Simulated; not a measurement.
# CsH (rocksalt (001) film, 2 layers): band gap by G0W0 on LDA, part 2 of 2

How far does one-shot GW move the LDA gap of CsH (rocksalt (001) film, 2 layers)?

LDA, then G0W0 on it, plane waves, PAW. Known limits of the many-body steps: finite bands, screening cutoff and k mesh; no spin-orbit coupling in G0W0; screening cutoff under 40 eV in some runs.

So far. Step 2 (Relaxation): The program's warnings for this run: xc potential rough in thin density. Step 3 (Bands along the symmetry lines): Over mesh and path the gap is 2.530 eV, direct, at k = (0.450, 0.000, 0.000). On the 4×4×1 mesh alone the same run gives 2.540 eV, so that mesh misses an edge of LDA: 2.540 − 2.530 = +0.010 eV. The program's warnings for this run: xc potential rough in thin density.

## 4. One-shot GW

G0W0 replaces the xc potential by a self-energy built once from the orbitals of the start. Levels are corrected in the window of bands that the input names, at points of the mesh.

This step: G0W0 on LDA, plane waves, PAW.

input.yaml

```yaml
crystal:
  lattice:
    - [4.5085128368, 0.0, 0.0]
    - [0.0, 4.5085128368, 0.0]
    - [0.0, 0.0, 29.3]
  atoms:
    - { symbol: Cs, position: [0.0, 0.0, 0.4478835981] }
    - { symbol: H, position: [0.5, 0.5, 0.4520968075] }
    - { symbol: Cs, position: [0.5, 0.5, 0.5521164019] }
    - { symbol: H, position: [0.0, 0.0, 0.5479031925] }
  periodic: [true, true, false]
kpoints:
  mp_grid: { grid: [4, 4, 1] }
hamiltonian:
  xc: lda
scf:
  occupations: { method: fixed }
  convergence: { dr2_threshold: 1.0e-10 }
gw:
  n_empty_bands: 408
  ecut_chi: 45.0
  qp_bands: [v2, c2]
  qp_kpoints: band_edges
  screening: { model: contour_deformation }
```

Launch:

```bash
dft run input.yaml --threads 4 --pin off --max-ram 17510MiB --backend cpu --events-out ev --progress --plain --runs-dir out
```

Numbers of over 12 decimals in the logs are rounded to 6 here.

What it wrote:

```text
[...]
Crystal: 4 atoms, lattice volume = 595.572 Å³
Basis set: ecut = 420 eV, 11681 PW (Γ)
Bands: 14, of which v1, the nominal top of the filled ones, is band 10 counted from 1 (9 counted from 0)
Symmetry: 16 space group operations
[...]
k-points: 6 of 16
[...]
SCF iter   1: F=—  HF=-11041.447172 eV  |F-HF|=—  |Δ(HF+E_count)|=         —  Δρ=3.43e-3  dr2=7.64e-2  ethr=1.77e-3  ⟨swp⟩=7.5  Hψ=554  notcnv=0  defer=10
[...]
SCF iter   9: F=-11041.422837 eV  HF=-11041.422837 eV  |F-HF|=1.82e-11  |Δ(HF+E_count)|=  6.73e-11  Δρ=2.82e-8  dr2=7.81e-12  ethr=1.00e-12  ⟨swp⟩=13.5  Hψ=630  notcnv=0
SCF 1 converged in 9 iterations: F = -11041.422837 eV  dr2 = 7.81e-12
[...]
G₀W₀ screening: q 1/6
[... further progress lines ...]
SCF converged after 9 iterations
Free energy (F): -11041.422837 eV
[...]
Internal energy: -11041.422837 eV  (E = F + TS)
E sigma→0 (E₀):  -11041.422837 eV
Fermi energy:    -3.399089 eV
[...]
--- Band table (eV; the first three rows and the last of 6) ---
  k-point 0: bands = [... 6 lower, -11.2864, -11.2864, -4.6877, -4.2786, -0.8594 (-0.8602°), -0.5468 (-0.5500°), -0.0495, 0.4871]
  k-point 1: bands = [... 6 lower, -11.4133, -11.2895, -4.1391, -3.8350, -0.7472 (-0.7473°), -0.2030 (-0.2047°), 0.1848, 0.4342]
  k-point 2: bands = [... 6 lower, -11.3295, -11.3295, -3.3991, -3.3991, -0.8030, -0.8030, 0.4415, 0.4415]
  k-point 5: bands = [... 6 lower, -11.6010, -11.6010, -4.1320, -4.1320, 0.1356, 0.1356, 1.4772, 1.4772]
  ° read free of the cell's end (the report's vacuum.weakly_bound_levels)
--- G₀W₀: contour deformation, 6 samples at zero and on the imaginary axis and 1 off it, 16 q-points, 408 empty bands' worth ---
  eigenvalues of the whole cell's RPA ε∞ on this k-mesh (on a slab, of 1 + 4πα/V) = 1.1510, 1.4663, 1.4663; static W/v taken at q = 0 is 0.778334
  bands read: the sum over 418 bands ends inside a degenerate multiplet in 1 slot, whose members it reads at an even weight; the widest, k=0: bands 418 to 419 (counted from 1) at 1/2 each
  gw.qp_kpoints: band_edges: 5 of 6 stored k-points solved, in 1 pass; an edge of the gap read off the rows below is read off those points alone
    valence top: of the k-points left out ik 5 came nearest to being solved in a further pass, in band 9 (counted from 1, as in the quasiparticle table): it holds the edge there only if its correction is more favourable than any solved in that band by at least 0.689 eV; those differ by 0.054 eV
    conduction bottom: of the k-points left out ik 5 came nearest to being solved in a further pass, in band 12 (counted from 1, as in the quasiparticle table): it holds the edge there only if its correction is more favourable than any solved in that band by at least 0.823 eV; those differ by 0.770 eV
  `?` marks the rows in doubt; gw_qp.tsv's column doubts and the gw_qp event give each row's grounds
    ik  band        ε_KS         Σx   Σc(E_QP)       V_xc       Z   E_QP_lin       E_QP  E_QP is
     0     9     -4.6877   -12.4479     2.0778    -9.0968  0.7264    -6.0731    -5.9609  root ?
     0    10     -4.2786   -12.8265     2.1498    -9.3562  0.7295    -5.6989    -5.5990  root
     0    11     -0.8594    -1.2679    -1.3386    -3.3219  0.8849    -0.1343    -0.1441  root
     0    12     -0.5468    -1.0742    -1.0629    -2.6805  0.8948     0.0021    -0.0034  root
     1     9     -4.1391   -12.8806     1.8905    -9.7000  0.7442    -5.5103    -5.4292  root
     1    10     -3.8350   -13.1596     1.9941    -9.8441  0.7431    -5.2355    -5.1563  root
     1    11     -0.7472    -2.0714    -1.8397    -4.8850  0.8615     0.2481     0.2266  root
     1    12     -0.2030    -1.2396    -1.2343    -3.1134  0.8843     0.4452     0.4365  root
     2     9     -3.3991   -13.6934     1.9078   -10.4682  0.7533    -4.7815    -4.7166  root
     2    10     -3.3991   -13.6934     1.9078   -10.4682  0.7533    -4.7815    -4.7166  root
     2    11     -0.8030    -3.2144    -2.5802    -7.0673  0.8346     0.5124     0.4697  root
     2    12     -0.8030    -3.2144    -2.5802    -7.0673  0.8346     0.5124     0.4697  root
     3     9     -3.9511   -13.1754     1.9610    -9.8990  0.7445    -5.3453    -5.2665  root
     3    10     -3.7501   -13.3666     2.0314   -10.0024  0.7433    -5.1611    -5.0828  root
     3    11     -0.3915    -1.8478    -1.8275    -4.6436  0.8632     0.5991     0.5767  root
     3    12      0.0617    -1.7951    -1.7106    -4.3912  0.8628     0.9681     0.9473  root
     4     9     -3.7886   -13.2478     2.0145    -9.9055  0.7429    -5.1953    -5.1164  root
     4    10     -3.7886   -13.2478     2.0145    -9.9055  0.7429    -5.1953    -5.1164  root
     4    11     -0.1384    -3.2918    -2.6741    -7.2793  0.8284     1.2297     1.1750  root
     4    12     -0.1384    -3.2918    -2.6741    -7.2793  0.8284     1.2297     1.1750  root
```

Elapsed: 82 s, on 4 threads of Arm Neoverse V2, shared host; peak memory 3.3 GiB.

Numbers from this step:

* bands summed: 418
* plane waves in the screening matrix: 437
* q-points in the mesh: 16
* G0W0 gap over the corrected points: 4.572 eV
* k of the valence top: 0, -0.5, 0
* k of the conduction bottom: 0, 0, 0
* starting gap on the mesh: 2.540 eV
* Z at the valence top: 0.7533
* Z at the conduction bottom: 0.8849
* least direct G0W0 gap over the corrected points: 5.186 eV

Over 5 of 6 irreducible mesh points the G0W0 gap is 4.572 eV, from k = (0.000, -0.500, 0.000) to k = Γ. The LDA gap of this run on the mesh is 2.540 eV. The two states that bound the G0W0 gap lie that far apart at the start, so the correction of the gap is 4.572 − 2.540 = +2.032 eV. The program marks 1 of the 20 corrected levels as in doubt (energies apart), neither edge state among them.

Labels follow the order of the start: v1 is the top filled band, c1 the lowest empty one; levels that stay degenerate share a row, the window can cut a multiplet, doubted levels are not marked in this list, bands outside the window were not corrected, and the list may be a part of the corrected levels. The levels before and after the correction (eV, zero at the valence-band top of each column):

```tsv
	conduction bottom	valence top
Kohn-Sham	2.54	0.00
G0W0	4.57	0.00
```

```tsv
	level	occupation	energy (eV)
Kohn-Sham	Γ v2	2	-1.289
Kohn-Sham	Γ v1	2	-0.879
Kohn-Sham	Γ c1	0	2.540
Kohn-Sham	Γ c2	0	2.852
Kohn-Sham	(0 -0.5 0) v2-v1	2	0.000
Kohn-Sham	(0 -0.5 0) c1-c2	0	2.596
G0W0	Γ v2	2	-1.244
G0W0	Γ v1	2	-0.882
G0W0	Γ c1	0	4.572
G0W0	Γ c2	0	4.713
G0W0	(0 -0.5 0) v2-v1	2	0.000
G0W0	(0 -0.5 0) c1-c2	0	5.186
```

The parts of the quasiparticle energy for the two states that bound the G0W0 gap, in eV on the run's own scale (QP = start + Σx + Σc − Vxc, with Σc at the quasiparticle energy):

```tsv
edge	k	band	start	Σx	Σc	Vxc	Z	QP
valence top	(0.000, -0.500, 0.000)	9	−3.399	−13.693	1.908	−10.468	0.753	−4.717
conduction bottom	Γ	11	−0.859	−1.268	−1.339	−3.322	0.885	−0.144
```

## 5. Spin-orbit coupling

This run has two-component orbitals with spin-orbit coupling.

This step: DFT, LDA with spin-orbit coupling, plane waves, PAW.

input.yaml, the sections that differ from step 4:

```yaml
kpoints:
  mp_grid: { grid: [4, 4, 1] }
  band_path:
    path:
      - [0.0, 0.0, 0.0]
      - [0.5, 0.0, 0.0]
      - [0.5, 0.5, 0.0]
      - [0.0, 0.5, 0.0]
      - [0.45, 0.0, 0.0]
    npoints: 1
scf:
  occupations: { method: fixed }
  n_extra_bands: 10
magnetization:
  noncollinear: true
  spin_orbit: true
output:
  eigenvalues: true
  forces: true
  stress: true
# crystal, hamiltonian: as in step 4
# gw: removed
```

What it wrote:

```text
[...]
non-collinear run that drives no moment, with spin-orbit: no starting moment large enough to seed its density (crystal.atoms[].spin), no starting occupations that ask for one, no magnetisation constraint and no magnetic field, so the semilocal B_xc is pinned to zero
Crystal: 4 atoms, lattice volume = 595.572 Å³
Basis set: ecut = 420 eV, 11681 PW (Γ)
Bands: 30, of which v1, the nominal top of the filled ones, is band 20 counted from 1 (19 counted from 0)
Symmetry: 16 space group operations + 16 with time reversal
[...]
k-points: 6 of 16
Projection manifold: j_resolved (fully-relativistic pseudo-atomic orbitals)
[...]
SCF iter   1: F=—  HF=-11051.602930 eV  |F-HF|=—  |Δ(HF+E_count)|=         —  Δρ=1.98e-2  dr2=5.07e0  dr2_m=0.00e0 (ungated)  ethr=3.10e-3  |M|=0.00e0 ∫|m|=0.00e0 μB  |m|>n=0.0e0 m-floor=0.0e0 τ_xc=0.0e0  β_m=0.30  ⟨swp⟩=9.2  Hψ=503  notcnv=0  defer=36
[...]
spin=Noncollinear: Resta preconditioning applied to the charge; magnetization (m_x, m_y, m_z) channels mix plain (no charge-response kernel on spin).
SCF iter   2: F=—  HF=-11050.121838 eV  |F-HF|=—  |Δ(HF+E_count)|=    1.48e0  Δρ=9.43e-3  dr2=1.38e0  dr2_m=0.00e0 (ungated)  ethr=3.10e-3  |M|=0.00e0 ∫|m|=0.00e0 μB  |m|>n=0.0e0 m-floor=0.0e0 τ_xc=0.0e0  β_m=0.46  ⟨swp⟩=4.5  Hψ=209  notcnv=0  defer=32
[...]
SCF iter   8: F=-11049.627605 eV  HF=-11049.627605 eV  |F-HF|=3.20e-10  |Δ(HF+E_count)|=   1.24e-8  Δρ=5.22e-7  dr2=2.76e-9  dr2_m=0.00e0 (ungated)  ethr=5.00e-10  |M|=0.00e0 ∫|m|=0.00e0 μB  |m|>n=0.0e0 m-floor=0.0e0 τ_xc=0.0e0  ⟨swp⟩=28.5  Hψ=1033  notcnv=0
SCF 1 converged in 8 iterations: F = -11049.627605 eV  dr2 = 2.76e-9
[...]
SCF converged after 8 iterations
Magnetization: |M| = 0.0000 μB,  M = (+0.0000, +0.0000, +0.0000) μB
Absolute magnetization: 0.0000 μB (∫|m|)
  site 0: m = (+0.0000, +0.0000, +0.0000) μB, |m| = 0.0000 μB  (R = 1.21 Å)
  site 1: m = (+0.0000, +0.0000, +0.0000) μB, |m| = 0.0000 μB  (R = 1.21 Å)
  site 2: m = (+0.0000, +0.0000, +0.0000) μB, |m| = 0.0000 μB  (R = 1.21 Å)
  site 3: m = (+0.0000, +0.0000, +0.0000) μB, |m| = 0.0000 μB  (R = 1.21 Å)
Free energy (F): -11049.627605 eV
[...]
Internal energy: -11049.627605 eV  (E = F + TS)
E sigma→0 (E₀):  -11049.627605 eV
Fermi energy:    -3.400635 eV
[...]
--- Forces (eV/Å), atoms counted from 1 ---
  atom   1  Cs     0.00000000     0.00000000     0.00353991
  atom   2  H      0.00000000     0.00000000     0.00670180
  atom   3  Cs     0.00000000     0.00000000    -0.00353991
  atom   4  H      0.00000000     0.00000000    -0.00670180
  max |Σ_I F_I| component: 8.67e-19 eV/Å
--- 2D stress c σ (N/m, compression-positive) ---
       -1.124842       0.000000       0.000000
        0.000000      -1.124842       0.000000
        0.000000       0.000000       0.000000
  P = ½ c Tr σ = -1.1248 N/m
--- Band table (eV; the first three rows and the last of 6) ---
  k-point 0: bands = [... 16 lower, -4.6889, -4.6889, -4.2806, -4.2806, -0.8621 (-0.8628°), -0.8621 (-0.8628°), -0.5502 (-0.5533°), -0.5502 (-0.5533°), ... 6 higher]
  k-point 1: bands = [... 16 lower, -4.1394, -4.1394, -3.8370, -3.8370, -0.7496 (-0.7497°), -0.7496 (-0.7497°), -0.2086 (-0.2103°), -0.2086 (-0.2103°), ... 6 higher]
  k-point 2: bands = [... 16 lower, -3.4006, -3.4006, -3.4006, -3.4006, -0.8043, -0.8043, -0.8043, -0.8043, ... 6 higher]
  k-point 5: bands = [... 16 lower, -4.1351, -4.1351, -4.1351, -4.1351, 0.1325, 0.1325, 0.1325, 0.1325, ... 6 higher]
  ° read free of the cell's end (the report's vacuum.weakly_bound_levels)
```

Elapsed: 14 s, on 4 threads; peak memory 1.6 GiB; 53 s of CPU time.

This step gave:

```
gap                             : 2.531 eV
valence top at                  : k = (0.450, 0.000, 0.000)
conduction bottom at            : k = (0.450, 0.000, 0.000)
least direct gap                : 2.531 eV
cell height                     : 29.30 Å
thickness between outer atoms   : 3.054 Å
ionisation potential (top face) : 3.394 eV
electron affinity (top face)    : 0.8634 eV
```

Over mesh and listed points the gap is 2.531 eV, direct, at k = (0.450, 0.000, 0.000). On the 4×4×1 mesh alone the same run gives 2.539 eV, so that mesh misses an edge of LDA+SOC: 2.539 − 2.531 = +0.008 eV. LDA+SOC against LDA: 2.531 − 2.530 = +0.001 eV, with the same mesh, set of files (read in its fully relativistic form for the spin-orbit run) and cutoff, and both edges at the same k points. The spin-orbit run sees mesh and listed points alone, so its gap is an upper bound: the coupling can move an edge off these points, and the change over the zone, its sign included where it is small, is not known.

## 6. The runs together

Each gap is the least one over the points named; times are wall times on shared hosts, not benchmarks. A G0W0 time includes the run's own self-consistent start. Runs with listed points see these and the mesh alone, so an edge that moves elsewhere is missed. Rows marked * are further runs, not shown as steps, whose inputs differ from the G0W0 step on the same start in the columns given; solver thresholds can differ too.

```tsv
level	mesh	files, cutoff	bands summed, screening	points	gap (eV)	valence top	conduction bottom	least direct gap (eV)	time
LDA	4×4×1	soft_2 PAW, 420 eV	-	mesh and path	2.530	(0.450, 0.000, 0.000)	(0.450, 0.000, 0.000)	2.530	4.6 s
LDA+SOC	4×4×1	soft_2 PAW, 420 eV	-	mesh and listed points	2.531	(0.450, 0.000, 0.000)	(0.450, 0.000, 0.000)	2.531	14 s
G0W0@LDA*	4×4×1	soft_2 PAW, 420 eV	179, 25 eV	all 6 irreducible mesh points	4.443	(0.000, -0.500, 0.000)	Γ	5.120	23 s
G0W0@LDA	4×4×1	soft_2 PAW, 420 eV	418, 45 eV	5 of 6 irreducible mesh points	4.572	(0.000, -0.500, 0.000)	Γ	5.186	82 s
```

## 7. Outcome

```yaml
lda_gap_over_mesh_and_path: 2.530 eV, direct, at k = (0.450, 0.000, 0.000)
g0w0_lda_gap_over_5_of_6_irreducible_mesh_points: 4.572 eV, from k = (0.000, -0.500, 0.000) to k = Γ
lda_soc_gap_over_mesh_and_listed_points: 2.531 eV
gw_settings: 4×4×1 mesh, 408 empty bands, screening to 45 eV
known_limits: finite bands, screening cutoff and k mesh; no spin-orbit coupling in G0W0; screening cutoff under 40 eV in some runs
```

In words: Over 5 of 6 irreducible mesh points the G0W0 gap is 4.572 eV, from k = (0.000, -0.500, 0.000) to k = Γ. The LDA gap of this run on the mesh is 2.540 eV. The two states that bound the G0W0 gap lie that far apart at the start, so the correction of the gap is 4.572 − 2.540 = +2.032 eV. The valence state moves by −4.717 − (−3.399) = −1.318 eV and the conduction state by −0.144 − (−0.859) = +0.715 eV, on the run's own scale; with 179 bands the edge states move by −1.160 and +0.743 eV, so the split between the edges depends on the bands and cutoff. Over mesh and path, LDA puts the valence top at k = (0.450, 0.000, 0.000) and conduction bottom at k = (0.450, 0.000, 0.000), where no G0W0 correction was computed. The G0W0 gap over the whole zone is therefore not known from this run; at its settings it can only be equal to or under the 4.572 eV found, and no correction is carried over from another point. For the start itself the gap is 2.530 eV over mesh and path and 2.540 eV on the mesh of the G0W0 run. From 179 bands and 25 eV to 418 bands and 45 eV the gap moves by 4.572 − 4.443 = +0.129 eV; bands and screening cutoff rise together, so their parts are not told apart. Two runs can't test a law of convergence, so the limit is not known. LDA+SOC against LDA: 2.531 − 2.530 = +0.001 eV, with the same mesh, set of files (read in its fully relativistic form for the spin-orbit run) and cutoff, and both edges at the same k points. The spin-orbit run sees mesh and listed points alone, so its gap is an upper bound: the coupling can move an edge off these points, and the change over the zone, its sign included where it is small, is not known. What spin-orbit coupling does to the G0W0 levels was not computed, so no sum with the G0W0 gap is formed. For the G0W0 step: the program marks 1 of the 20 corrected levels as in doubt (energies apart), neither edge state among them. The G0W0 runs are scalar-relativistic. No pair of G0W0 runs that differ in the mesh alone is shown (4×4×1 is a supercell whose nearest images lie 18 Å apart), so the error from the mesh is not known here. G0W0 is shown with one set of atomic data (soft_2 PAW), so the error from the files is not known here. A screening cutoff under 40 eV is crude: G0W0@LDA with 179 bands at 25 eV.

[Paths, hosts, dates, memory and timing lines, banners, echoed tables and standing remarks are left out of the program output.]

[Logs are printed without paths, hosts, clocks, repeated set-up lines and the standing remarks that a program may print on its own settings, such as how far it seeks lower states.]

[Runs of the session that timed out or met a known fault of the program may be left out.]

[Cells called generated may have been cut or substituted from an entry of the Crystallography Open Database or the Materials Project.]

[Hosts, paths, dates, database ids (printed as entryN), source tags and the programs' standing remarks are cut or masked in the printed files.]
